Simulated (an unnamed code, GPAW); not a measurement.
## Ballistic transport through ethene-1,2-dithiol between two Ni chains, from relaxation to T(E)

How well does ethene-1,2-dithiol between two Ni chains conduct once its atoms have relaxed, and how much do cheaper levels lose?

Method: unnamed-code plane waves; relaxation of the junction with the lead ends held; PAW set soft_1, in the first sound run; inputs show where later runs differ, in GPAW 26.7.0 and the unnamed code.

## (1) Set-up

The cell holds 22 atoms: 16 Ni, 2 S, 2 H and 2 C. Cell: a = 9.355 Å, b = 9.000 Å, c = 39.088 Å, α = 90.0°, β = 90.0°, γ = 90.0°. Regions: left lead, 8 atoms (8 Ni); channel, 6 atoms (2 S, 2 H and 2 C); right lead, 8 atoms (8 Ni). Vacuum lies along a and b. The structure is stacked along c, and the current runs across the ab planes.

## (2) Relaxation

Transmission follows bond lengths closely, so the atoms between the held lead ends are relaxed first, from a slightly shaken start that lets symmetry break.

Input file input.yaml:

```yaml
crystal:
  lattice:
    - [9.3548211574, 0.0, 0.0]
    - [0.0, 9.0, 0.0]
    - [0.0, 0.0, 39.0880800586]
  atoms:
    - { symbol: Ni, position: [0.5, 0.5, 0.0276299066], spin: 1.0 }
    - { symbol: Ni, position: [0.5, 0.5, 0.0828897197], spin: 1.0 }
    - { symbol: Ni, position: [0.5, 0.5, 0.1381495328], spin: 1.0 }
    - { symbol: Ni, position: [0.5, 0.5, 0.193409346], spin: 1.0 }
    - { symbol: Ni, position: [0.5, 0.5, 0.2486691591], spin: 1.0 }
    - { symbol: Ni, position: [0.5, 0.5, 0.3039289723], spin: 1.0 }
    - { symbol: Ni, position: [0.4955179739, 0.495986635, 0.3581892973], spin: 1.0 }
    - { symbol: Ni, position: [0.4980031087, 0.5048242671, 0.4132195943], spin: 1.0 }
    - { symbol: S, position: [0.3504417571, 0.5042086737, 0.458007595] }
    - { symbol: H, position: [0.6399976413, 0.5015742064, 0.4809479392] }
    - { symbol: C, position: [0.4358187238, 0.502973215, 0.4992597113] }
    - { symbol: C, position: [0.5696499368, 0.4970863194, 0.5006436452] }
    - { symbol: H, position: [0.3540548602, 0.4987890843, 0.5201323655] }
    - { symbol: S, position: [0.6483745694, 0.5027208192, 0.5416405188] }
    - { symbol: Ni, position: [0.4979405237, 0.4974490375, 0.5871022745], spin: 1.0 }
    - { symbol: Ni, position: [0.5005426988, 0.4970069115, 0.6400790357], spin: 1.0 }
    - { symbol: Ni, position: [0.5, 0.5, 0.6960710277], spin: 1.0 }
    - { symbol: Ni, position: [0.5, 0.5, 0.7513308409], spin: 1.0 }
    - { symbol: Ni, position: [0.5, 0.5, 0.806590654], spin: 1.0 }
    - { symbol: Ni, position: [0.5, 0.5, 0.8618504672], spin: 1.0 }
    - { symbol: Ni, position: [0.5, 0.5, 0.9171102803], spin: 1.0 }
    - { symbol: Ni, position: [0.5, 0.5, 0.9723700934], spin: 1.0 }
magnetization:
  spin_polarized: true
kpoints:
  mp_grid: { grid: [1, 1, 2] }
hamiltonian:
  xc: pbe
  pseudopotentials: { kind: paw, paw: { folder: soft_1 } }
scf:
  occupations: { method: fermi_dirac, width: 0.1 }
relax:
  f_tol: 0.03
  max_steps: 80
  constraints: [{ sites: [0, 1, 2, 3, 4, 5, 16, 17, 18, 19, 20, 21] }]
```

Command:

```bash
dft run input.yaml --threads 4 --pin off --max-ram 8192MiB --backend cpu --events-out ev --progress --plain --runs-dir out
```

Numbers of over 12 decimals in the logs are rounded to 6 here.

What it wrote:

```text
Engine: dft, aarch64-unknown-linux-gnu
Pseudopotentials: kind: paw
Pseudopotential: Ni, paw, valence charge 18, recommended cutoff 420 eV (normal), soft_1/Ni.paw
Pseudopotential: S, paw, valence charge 6, recommended cutoff 420 eV (normal), soft_1/S.paw
Pseudopotential: H, paw, valence charge 1, recommended cutoff 420 eV (normal), soft_1/H.paw
Pseudopotential: C, paw, valence charge 4, recommended cutoff 420 eV (normal), soft_1/C.paw
Functional definition: PBE
  parameter kappa = 0.804
  parameter beta = 0.066725
  exchange = pbe_x(kappa = kappa, mu = beta*pi^2/3)
  correlation = pbe_c(beta = beta)
Crystal: 22 atoms, lattice volume = 3290.958 Å³
Basis set: ecut = 420 eV, 64311 PW (Γ), exchange–correlation on 128×128×540 points (8 copies of the dense FFT grid, shifted against one another)
Bands: 196, of which v1, the nominal top of the filled ones, is band 155 counted from 1 (154 counted from 0)
Symmetry: 1 space group operations
Space group: P1 (ITA 1), of the structure as read, at distance tolerance 1.5e-4 Å
Magnetic group: BNS 1.1 (UNI 1), of the structure as read, at distance tolerance 1.5e-4 Å
k-points: 2
Non-local potential: Ni, projectors of the file, l = 0: 3, l = 1: 2, l = 2: 3, l = 3: 1
Non-local potential: S, projectors of the file, l = 0: 2, l = 1: 2, l = 2: 1
Non-local potential: H, projectors of the file, l = 0: 2, l = 1: 1
Non-local potential: C, projectors of the file, l = 0: 2, l = 1: 2, l = 2: 1
PAW form: soft (Blöchl's): semilocal exchange-correlation on the pseudo side does not see the compensation charge
PAW one-centre angular grid: Ni, 590 points (default); XC on 64 Gauss nodes
PAW one-centre angular grid: S, 110 points (default); XC on 64 Gauss nodes
PAW one-centre angular grid: H, 110 points (default); XC on 64 Gauss nodes
PAW one-centre angular grid: C, 110 points (default); XC on 64 Gauss nodes
Initial density: superposition of atomic densities (neutral atoms: chi_scale 0, normalization atom)
Starting moments: Σ|m| = 16 μB on 16 of 22 sites
Initial wavefunctions: pseudopotential atomic-orbital guess
Functional: x = pbe(κ = 0.804, μ = 0.219515), c = pbe(β = 0.066725)
SCF iter   1: F=—  HF=-95711.595900 eV  |F-HF|=—  |Δ(HF+E_count)|=         —  Δρ=2.58e-2 (↑2.58e-2 ↓1.07e-2)  dr2=3.88e1  dr2_m=3.27e0  M=19.757 μB ∫|m|=19.848 μB  β_m=0.30  ethr=3.10e-3  ⟨swp⟩=7.2  Hψ=3619  notcnv=0  defer=50
Mixer restart at iter 1: flushing history
preconditioner: auto → LDOS  [metal: Δε(μ)=0.028 eV  Ē_g=4.798 eV  σ=0.100 eV  W_gap=0.07  n_scr=346 (ndim 8)  ℏωp=8.7 eV  f_vac=0.765  D(μ)=60.70/eV (n_scr^D=346)]
spin=Collinear: LDOS preconditioning applied to the charge; magnetization (m = ρ↑ − ρ↓) channel mixes plain (no charge-response kernel on spin).
SCF iter   2: F=—  HF=-95717.626810 eV  |F-HF|=—  |Δ(HF+E_count)|=    6.03e0  Δρ=1.35e-2 (↑1.35e-2 ↓8.02e-3)  dr2=1.03e1  dr2_m=2.15e0  M=20.316 μB ∫|m|=20.480 μB  β_m=0.46  ethr=3.10e-3  ⟨swp⟩=3.0  Hψ=1414  notcnv=0  defer=63
SCF iter   3: F=—  HF=-95726.237716 eV  |F-HF|=—  |Δ(HF+E_count)|=    8.61e0  Δρ=3.75e-3 (↑3.75e-3 ↓2.70e-3)  dr2=1.07e0  dr2_m=1.44e-1  M=19.775 μB ∫|m|=20.204 μB  β_m=0.54  ethr=3.10e-3  ⟨swp⟩=3.0  Hψ=1558  notcnv=0  defer=64
SCF iter   4: F=—  HF=-95728.513710 eV  |F-HF|=—  |Δ(HF+E_count)|=    2.28e0  Δρ=1.77e-3 (↑1.77e-3 ↓1.47e-3)  dr2=8.85e-2  dr2_m=4.28e-2  M=19.282 μB ∫|m|=19.868 μB  β_m=0.61  ethr=3.46e-4  ⟨swp⟩=3.5  Hψ=1417  notcnv=0  defer=60
SCF iter   5: F=—  HF=-95728.719619 eV  |F-HF|=—  |Δ(HF+E_count)|=         —  Δρ=1.65e-3 (↑1.13e-3 ↓1.65e-3)  dr2=2.09e-2  dr2_m=5.40e-2  M=18.767 μB ∫|m|=19.359 μB  β_m=0.61  ethr=2.85e-5  ⟨swp⟩=2.0  Hψ=1249  notcnv=0  defer=60
SCF iter   6: F=—  HF=-95728.789915 eV  |F-HF|=—  |Δ(HF+E_count)|=   7.03e-2  Δρ=1.05e-3 (↑5.58e-4 ↓1.05e-3)  dr2=9.78e-3  dr2_m=1.78e-2  M=18.637 μB ∫|m|=19.233 μB  β_m=0.81  ethr=6.75e-6  ⟨swp⟩=2.0  Hψ=1222  notcnv=0  defer=60
SCF iter   7: F=—  HF=-95728.835978 eV  |F-HF|=—  |Δ(HF+E_count)|=   4.61e-2  Δρ=6.15e-4 (↑3.00e-4 ↓6.15e-4)  dr2=1.49e-2  dr2_m=2.50e-3  M=18.447 μB ∫|m|=19.062 μB  β_m=0.66  ethr=3.16e-6  ⟨swp⟩=2.0  Hψ=1397  notcnv=0  defer=60
SCF iter   8: F=—  HF=-95728.834140 eV  |F-HF|=—  |Δ(HF+E_count)|=   1.84e-3  Δρ=1.14e-4 (↑9.37e-5 ↓1.14e-4)  dr2=1.16e-3  dr2_m=1.28e-4  M=18.427 μB ∫|m|=19.043 μB  β_m=0.80  ethr=3.16e-6  ⟨swp⟩=2.0  Hψ=1415  notcnv=0  defer=60
SCF iter   9: F=—  HF=-95728.834294 eV  |F-HF|=—  |Δ(HF+E_count)|=   1.54e-4  Δρ=1.35e-4 (↑4.86e-5 ↓1.35e-4)  dr2=6.80e-4  dr2_m=8.40e-5  M=18.414 μB ∫|m|=19.031 μB  β_m=0.66  ethr=3.75e-7  ⟨swp⟩=2.0  Hψ=1389  notcnv=0  defer=60
SCF iter  10: F=—  HF=-95728.834272 eV  |F-HF|=—  |Δ(HF+E_count)|=   2.18e-5  Δρ=3.28e-5 (↑1.83e-5 ↓3.28e-5)  dr2=3.45e-5  dr2_m=1.22e-5  M=18.409 μB ∫|m|=19.027 μB  β_m=0.83  ethr=2.19e-7  ⟨swp⟩=2.5  Hψ=1285  notcnv=0  defer=60
SCF iter  11: F=—  HF=-95728.834321 eV  |F-HF|=—  |Δ(HF+E_count)|=   4.88e-5  Δρ=2.73e-5 (↑9.17e-6 ↓2.73e-5)  dr2=1.58e-5  dr2_m=5.66e-6  M=18.407 μB ∫|m|=19.025 μB  β_m=0.91  ethr=1.11e-8  ⟨swp⟩=2.5  Hψ=1258  notcnv=0  defer=60
SCF iter  12: F=—  HF=-95728.834335 eV  |F-HF|=—  |Δ(HF+E_count)|=   1.42e-5  Δρ=2.76e-5 (↑9.14e-6 ↓2.76e-5)  dr2=1.95e-5  dr2_m=3.95e-6  M=18.407 μB ∫|m|=19.026 μB  β_m=0.93  ethr=5.11e-9  ⟨swp⟩=2.0  Hψ=1423  notcnv=0  defer=60
SCF iter  13: F=—  HF=-95728.834343 eV  |F-HF|=—  |Δ(HF+E_count)|=   7.65e-6  Δρ=2.75e-5 (↑5.22e-6 ↓2.75e-5)  dr2=3.09e-5  dr2_m=4.88e-6  M=18.407 μB ∫|m|=19.026 μB  β_m=0.97  ethr=5.11e-9  ⟨swp⟩=2.0  Hψ=1419  notcnv=0  defer=60
SCF iter  14: F=—  HF=-95728.834348 eV  |F-HF|=—  |Δ(HF+E_count)|=   5.48e-6  Δρ=2.58e-5 (↑3.81e-6 ↓2.58e-5)  dr2=2.67e-5  dr2_m=4.42e-6  M=18.405 μB ∫|m|=19.025 μB  β_m=0.98  ethr=5.11e-9  ⟨swp⟩=2.0  Hψ=1180  notcnv=0  defer=60
SCF iter  15: F=-95728.834346 eV  HF=-95728.834354 eV  |F-HF|=8.07e-6  |Δ(HF+E_count)|=   6.24e-6  Δρ=1.65e-5 (↑6.03e-6 ↓1.65e-5)  dr2=9.30e-6  dr2_m=1.54e-6  M=18.407 μB ∫|m|=19.026 μB  ethr=5.11e-9  ⟨swp⟩=2.0  Hψ=2584  notcnv=0
SCF 1 converged in 15 iterations: F = -95728.834346 eV  dr2 = 9.30e-6
  greatest PAW one-centre occupation: 1.001 electrons in one spin orbital (limit 2), on the Ni atom at site 14 (counted from 0), in its partial waves of l = 1
relax step   1: F+E_penalty+E_count = -95728.83434641 eV  Δ(F+E_penalty+E_count) = +0.000e0 eV  max|allowed force component| = 7.512e0 eV/Å  Δτ_max = 0.0000 Å  (15 SCF iters, dr2 threshold 2.25e-5 eV, accepted)
Initial density: handed on by an earlier stage of this run
Starting moments: Σ|m| = 16 μB on 16 of 22 sites; this step starts from the density that it was given
[...]
SCF iter   4: F=—  HF=-95730.475251 eV  |F-HF|=—  |Δ(HF+E_count)|=   1.97e-4  Δρ=4.15e-5 (↑2.15e-5 ↓4.15e-5)  dr2=5.67e-5  dr2_m=1.09e-5  M=17.165 μB ∫|m|=18.087 μB  β_m=0.67  ethr=7.68e-8  ⟨swp⟩=2.0  Hψ=1386  notcnv=0  defer=62
SCF iter   5: F=—  HF=-95730.475281 eV  |F-HF|=—  |Δ(HF+E_count)|=   3.09e-5  Δρ=2.24e-5 (↑1.40e-5 ↓2.24e-5)  dr2=1.22e-5  dr2_m=4.28e-6  M=17.166 μB ∫|m|=18.088 μB  β_m=0.78  ethr=1.83e-8  ⟨swp⟩=2.0  Hψ=1407  notcnv=0  defer=62
SCF iter   6: F=—  HF=-95730.475294 eV  |F-HF|=—  |Δ(HF+E_count)|=   1.22e-5  Δρ=1.32e-5 (↑5.35e-6 ↓1.32e-5)  dr2=3.65e-6  dr2_m=1.48e-6  M=17.166 μB ∫|m|=18.088 μB  β_m=0.89  ethr=3.93e-9  ⟨swp⟩=2.0  Hψ=1398  notcnv=0  defer=62
SCF iter   7: F=—  HF=-95730.475298 eV  |F-HF|=—  |Δ(HF+E_count)|=   4.19e-6  Δρ=8.00e-6 (↑5.76e-6 ↓8.00e-6)  dr2=3.02e-6  dr2_m=4.05e-7  M=17.166 μB ∫|m|=18.088 μB  β_m=0.89  ethr=1.18e-9  ⟨swp⟩=2.2  Hψ=1436  notcnv=0  defer=62
SCF iter   8: F=—  HF=-95730.475298 eV  |F-HF|=—  |Δ(HF+E_count)|=   6.14e-7  Δρ=4.64e-6 (↑3.26e-6 ↓4.64e-6)  dr2=9.31e-7  dr2_m=1.19e-7  M=17.166 μB ∫|m|=18.088 μB  β_m=0.90  ethr=9.74e-10  ⟨swp⟩=2.0  Hψ=1420  notcnv=0  defer=62
SCF iter   9: F=—  HF=-95730.475299 eV  |F-HF|=—  |Δ(HF+E_count)|=   1.83e-7  Δρ=2.48e-6 (↑1.77e-6 ↓2.48e-6)  dr2=2.52e-7  dr2_m=5.03e-8  M=17.166 μB ∫|m|=18.088 μB  β_m=0.93  ethr=3.00e-10  ⟨swp⟩=2.0  Hψ=1406  notcnv=0  defer=62
SCF iter  10: F=—  HF=-95730.475299 eV  |F-HF|=—  |Δ(HF+E_count)|=   8.00e-8  Δρ=1.68e-6 (↑8.90e-7 ↓1.68e-6)  dr2=9.68e-8  dr2_m=1.62e-8  M=17.166 μB ∫|m|=18.088 μB  β_m=0.96  ethr=8.14e-11  ⟨swp⟩=2.0  Hψ=1422  notcnv=0  defer=62
SCF iter  11: F=—  HF=-95730.475299 eV  |F-HF|=—  |Δ(HF+E_count)|=   4.61e-8  Δρ=1.25e-6 (↑6.92e-7 ↓1.25e-6)  dr2=6.22e-8  dr2_m=7.68e-9  M=17.166 μB ∫|m|=18.088 μB  β_m=0.93  ethr=3.12e-11  ⟨swp⟩=2.0  Hψ=1420  notcnv=0  defer=62
SCF iter  12: F=—  HF=-95730.475299 eV  |F-HF|=—  |Δ(HF+E_count)|=   7.93e-9  Δρ=1.40e-6 (↑2.41e-7 ↓1.40e-6)  dr2=1.04e-7  dr2_m=1.33e-8  M=17.166 μB ∫|m|=18.088 μB  β_m=0.97  ethr=2.01e-11  ⟨swp⟩=2.0  Hψ=1413  notcnv=0  defer=62
SCF iter  13: F=—  HF=-95730.475299 eV  |F-HF|=—  |Δ(HF+E_count)|=   2.27e-8  Δρ=6.64e-7 (↑3.85e-7 ↓6.64e-7)  dr2=1.12e-8  dr2_m=2.81e-9  M=17.166 μB ∫|m|=18.088 μB  β_m=0.98  ethr=2.01e-11  ⟨swp⟩=2.0  Hψ=1323  notcnv=0  defer=62
SCF iter  14: F=—  HF=-95730.475299 eV  |F-HF|=—  |Δ(HF+E_count)|=   2.41e-8  Δρ=2.29e-6 (↑4.66e-7 ↓2.29e-6)  dr2=2.52e-7  dr2_m=2.82e-8  M=17.166 μB ∫|m|=18.088 μB  β_m=0.99  ethr=3.62e-12  ⟨swp⟩=3.0  Hψ=1457  notcnv=0  defer=62
SCF iter  15: F=—  HF=-95730.475299 eV  |F-HF|=—  |Δ(HF+E_count)|=   7.64e-9  Δρ=5.32e-7 (↑4.01e-7 ↓5.32e-7)  dr2=9.66e-9  dr2_m=2.27e-9  M=17.166 μB ∫|m|=18.088 μB  β_m=1.00  ethr=3.62e-12  ⟨swp⟩=2.0  Hψ=1417  notcnv=0  defer=62
SCF iter  16: F=-95730.475299 eV  HF=-95730.475299 eV  |F-HF|=5.49e-8  |Δ(HF+E_count)|=   4.85e-9  Δρ=1.29e-6 (↑1.28e-7 ↓1.29e-6)  dr2=6.32e-8  dr2_m=1.20e-8  M=17.166 μB ∫|m|=18.088 μB  ethr=3.12e-12  ⟨swp⟩=1.0  Hψ=2206  notcnv=0
SCF 10 converged in 16 iterations: F = -95730.475299 eV  dr2 = 6.32e-8
relax step  10: F+E_penalty+E_count = -95730.47529876 eV  Δ(F+E_penalty+E_count) = -2.162e-3 eV  max|allowed force component| = 6.286e-3 eV/Å  Δτ_max = 0.0346 Å  (16 SCF iters, accepted)
SCF converged after 16 iterations
Magnetization: 17.1662 μB (163.5831 up, 146.4169 down)
Absolute magnetization: 18.0928 μB (∫|ρ↑−ρ↓|, with the PAW one-centre terms)
Spin contamination: 0.2589 ħ² per cell (⟨S²⟩ above its minimum at these occupations)
Per-site moments (μB) at R_I (Å): [(1.091916, 0.891000), (1.086689, 0.891000), (1.097022, 0.891000), (1.072548, 0.891000), (1.104492, 0.891000), (1.070892, 0.891000), (1.025721, 0.921103), (0.718231, 0.867106), (0.016375, 0.712352), (0.000509497, 0.451831), (0.00188674, 0.451804), (0.00170409, 0.451831), (0.000504358, 0.451804), (0.016674, 0.712383), (0.718194, 0.867160), (1.026458, 0.921159), (1.071429, 0.891000), (1.104480, 0.891000), (1.072553, 0.891000), (1.097123, 0.891000), (1.086672, 0.891000), (1.091867, 0.891000)]
Free energy (F): -95730.475299 eV
Harris-Foulkes:  -95730.475299 eV  (|F-HF|=5.49e-8)
Internal energy: -95728.929853 eV  (E = F + TS)
E sigma→0 (E₀):  -95729.702576 eV
Entropy (-TS):   -1.545446 eV (-70.248 meV/atom)
Fermi energy:    -3.444637 eV
--- Per-component energies (eV) ---
  E_band       = -10784.229370
  E_kinetic    = 5795.514621
  E_local      = -139731.860107  (includes V_loc(G=0)·N_el)
  E_nonlocal   = -1651.658464
  E_hartree    = 68593.736623
  E_xc         = -2025.683461
  E_vxc        = -2536.876781  (∫ρ·V_xc dr)
  E_paw        = -28048.953385  (= ΣΔE_a)
  E_vpaw       = -9846.838042  (= ΣTr[D̂ρ^β])
  E_aug_tail   = 0.012642  (compensation charges beyond the density's cutoff)
  E_ewald      = 1339.961678
  E_smearing   = -1.545446  (= −TS)
  E_closure    = 0.000000  (closes the sum)
  Σ components = -95730.475299   (vs F -95730.475299, Δ=0.00e0)
--- Forces (eV/Å), atoms counted from 1 ---
  atom   1  Ni    -0.00364844     0.00033989     0.02378671
  atom   2  Ni    -0.00683546    -0.00135935    -0.00578525
  atom   3  Ni    -0.00447296    -0.00087396    -0.03612380
  atom   4  Ni     0.01471838     0.00322015     0.04665301
  atom   5  Ni    -0.14184434    -0.02892695     0.09266842
  atom   6  Ni     0.16324595     0.03208060     0.70534707
  atom   7  Ni     0.00283327    -0.00300081    -0.00394051
  atom   8  Ni    -0.00252033     0.00124735     0.00405682
  atom   9  S      0.00174304     0.00104840    -0.00628565
  atom  10  H     -0.00238628    -0.00116354     0.00071113
  atom  11  C      0.00411303    -0.00019743    -0.00361432
  atom  12  C     -0.00312453     0.00033476     0.00579639
  atom  13  H      0.00253859    -0.00110061     0.00114653
  atom  14  S     -0.00099745    -0.00166180     0.00357970
  atom  15  Ni     0.00201846    -0.00057097    -0.00298106
  atom  16  Ni    -0.00286289     0.00057588     0.00245691
  atom  17  Ni    -0.16624628     0.00830703    -0.70801114
  atom  18  Ni     0.14359699    -0.00984522    -0.09141935
  atom  19  Ni    -0.01514390     0.00099225    -0.04530699
  atom  20  Ni     0.00470015    -0.00013467     0.03515162
  atom  21  Ni     0.00703103    -0.00023700     0.00562470
  atom  22  Ni     0.00363464     0.00094312    -0.02351906
  max |Σ_I F_I| component: 9.07e-5 eV/Å
--- Relaxed structure (10 steps of the walk, 9 accepted, 0 SCFs on fresh bases) ---
  F+E_penalty+E_count = -95730.47529876 eV   max|allowed force component| = 6.286e-3 eV/Å
  atoms:
    - { symbol: Ni, position: [0.500000, 0.5, 0.027630] }
    - { symbol: Ni, position: [0.500000, 0.5, 0.0828897197] }
    - { symbol: Ni, position: [0.500000, 0.5, 0.1381495328] }
    - { symbol: Ni, position: [0.500000, 0.5, 0.193409] }
    - { symbol: Ni, position: [0.500000, 0.5, 0.248669] }
    - { symbol: Ni, position: [0.500000, 0.5, 0.3039289723] }
    - { symbol: Ni, position: [0.391381, 0.476483, 0.354509] }
    - { symbol: Ni, position: [0.488213, 0.499731, 0.406652] }
    - { symbol: S, position: [0.367826, 0.503456, 0.452053] }
    - { symbol: H, position: [0.657377, 0.501509, 0.487896] }
    - { symbol: C, position: [0.430943, 0.499003, 0.493557] }
    - { symbol: C, position: [0.568690, 0.499733, 0.506188] }
    - { symbol: H, position: [0.342214, 0.496579, 0.511831] }
    - { symbol: S, position: [0.631987, 0.499169, 0.547691] }
    - { symbol: Ni, position: [0.511756, 0.498056, 0.593127] }
    - { symbol: Ni, position: [0.610022, 0.492107, 0.645403] }
    - { symbol: Ni, position: [0.500000, 0.5, 0.696071] }
    - { symbol: Ni, position: [0.500000, 0.5, 0.751331] }
    - { symbol: Ni, position: [0.500000, 0.5, 0.806591] }
    - { symbol: Ni, position: [0.500000, 0.5, 0.861850] }
    - { symbol: Ni, position: [0.500000, 0.5, 0.9171102803] }
    - { symbol: Ni, position: [0.500000, 0.5, 0.9723700934] }
```

Elapsed: 15 min, on 4 threads of Arm Neoverse V1, shared host; peak memory 6.4 GiB.

The steps of the relaxation:

```
step  energy less that of the first step (eV)  largest force component (eV/Å)
   1                                   0.0000                          7.5119
   2                                  -0.7876                          2.5091
   3                                  -1.0783                          0.9507
   4                                  -1.2928                          1.3426
   5                                  -1.4637                          0.6761
   6                                  -1.5677                          0.3793
   7                                  -1.6250                          0.1077
   8                                  -1.6388                          0.0810
   9                                  -1.6378                          0.0749
  10                                  -1.6410                          0.0063
```

Relaxation step 9 was tried and not accepted.

The atoms that moved most (Å):

```
atom      dx      dy      dz  length
Ni16   1.024  -0.044   0.208   1.046
 Ni7  -0.974  -0.176  -0.144   1.000
 H13  -0.111  -0.020  -0.324   0.343
 H10   0.163  -0.001   0.272   0.317
  S9   0.163  -0.007  -0.233   0.284
 S14  -0.153  -0.032   0.237   0.284
 Ni8  -0.092  -0.046  -0.257   0.276
Ni15   0.129   0.005   0.235   0.269
```

The relaxed structure:

```cif
data_structure
_symmetry_space_group_name_H-M 'P 1'
_symmetry_Int_Tables_number 1
_cell_length_a 9.3548
_cell_length_b 9.0000
_cell_length_c 39.0881
_cell_angle_alpha 90.000
_cell_angle_beta 90.000
_cell_angle_gamma 90.000
_cell_volume 3290.96
loop_
_atom_site_label
_atom_site_type_symbol
_atom_site_fract_x
_atom_site_fract_y
_atom_site_fract_z
_atom_site_occupancy
Ni1 Ni 0.50000 0.50000 0.02763 1
Ni2 Ni 0.50000 0.50000 0.08289 1
Ni3 Ni 0.50000 0.50000 0.13815 1
Ni4 Ni 0.50000 0.50000 0.19341 1
Ni5 Ni 0.50000 0.50000 0.24867 1
Ni6 Ni 0.50000 0.50000 0.30393 1
Ni7 Ni 0.39138 0.47648 0.35451 1
Ni8 Ni 0.48821 0.49973 0.40665 1
S9 S 0.36783 0.50346 0.45205 1
H10 H 0.65738 0.50151 0.48790 1
C11 C 0.43094 0.49900 0.49356 1
C12 C 0.56869 0.49973 0.50619 1
H13 H 0.34221 0.49658 0.51183 1
S14 S 0.63199 0.49917 0.54769 1
Ni15 Ni 0.51176 0.49806 0.59313 1
Ni16 Ni 0.61002 0.49211 0.64540 1
Ni17 Ni 0.50000 0.50000 0.69607 1
Ni18 Ni 0.50000 0.50000 0.75133 1
Ni19 Ni 0.50000 0.50000 0.80659 1
Ni20 Ni 0.50000 0.50000 0.86185 1
Ni21 Ni 0.50000 0.50000 0.91711 1
Ni22 Ni 0.50000 0.50000 0.97237 1
```

Numbers from this step:

```yaml
free_energy: -95730.4753 eV
smearing_term_ts: 1.545 eV
magnetization: 17.17 μB
absolute_magnetization: 18.09 μB
symmetry_operations: 1
```

Site moment by atom:

```
atom  site moment (μB)
 Ni1              1.09
 Ni2              1.09
 Ni3              1.10
 Ni4              1.07
 Ni5              1.10
 Ni6              1.07
 Ni7              1.03
 Ni8              0.72
  S9              0.02
 H10              0.00
 C11              0.00
 C12              0.00
 H13              0.00
 S14              0.02
Ni15              0.72
Ni16              1.03
Ni17              1.07
Ni18              1.10
Ni19              1.07
Ni20              1.10
Ni21              1.09
Ni22              1.09
```

The relaxation lowered the energy of the cell by 1.64 eV.

(Part 1 of 4 ends here.)

[Logs are printed without paths, hosts, clocks, repeated set-up lines and the standing remarks that a program may print on its own settings, such as how far it seeks lower states.]

[Hosts, paths, dates, database ids (printed as entryN), source tags and the programs' standing remarks are cut or masked in the printed files.]
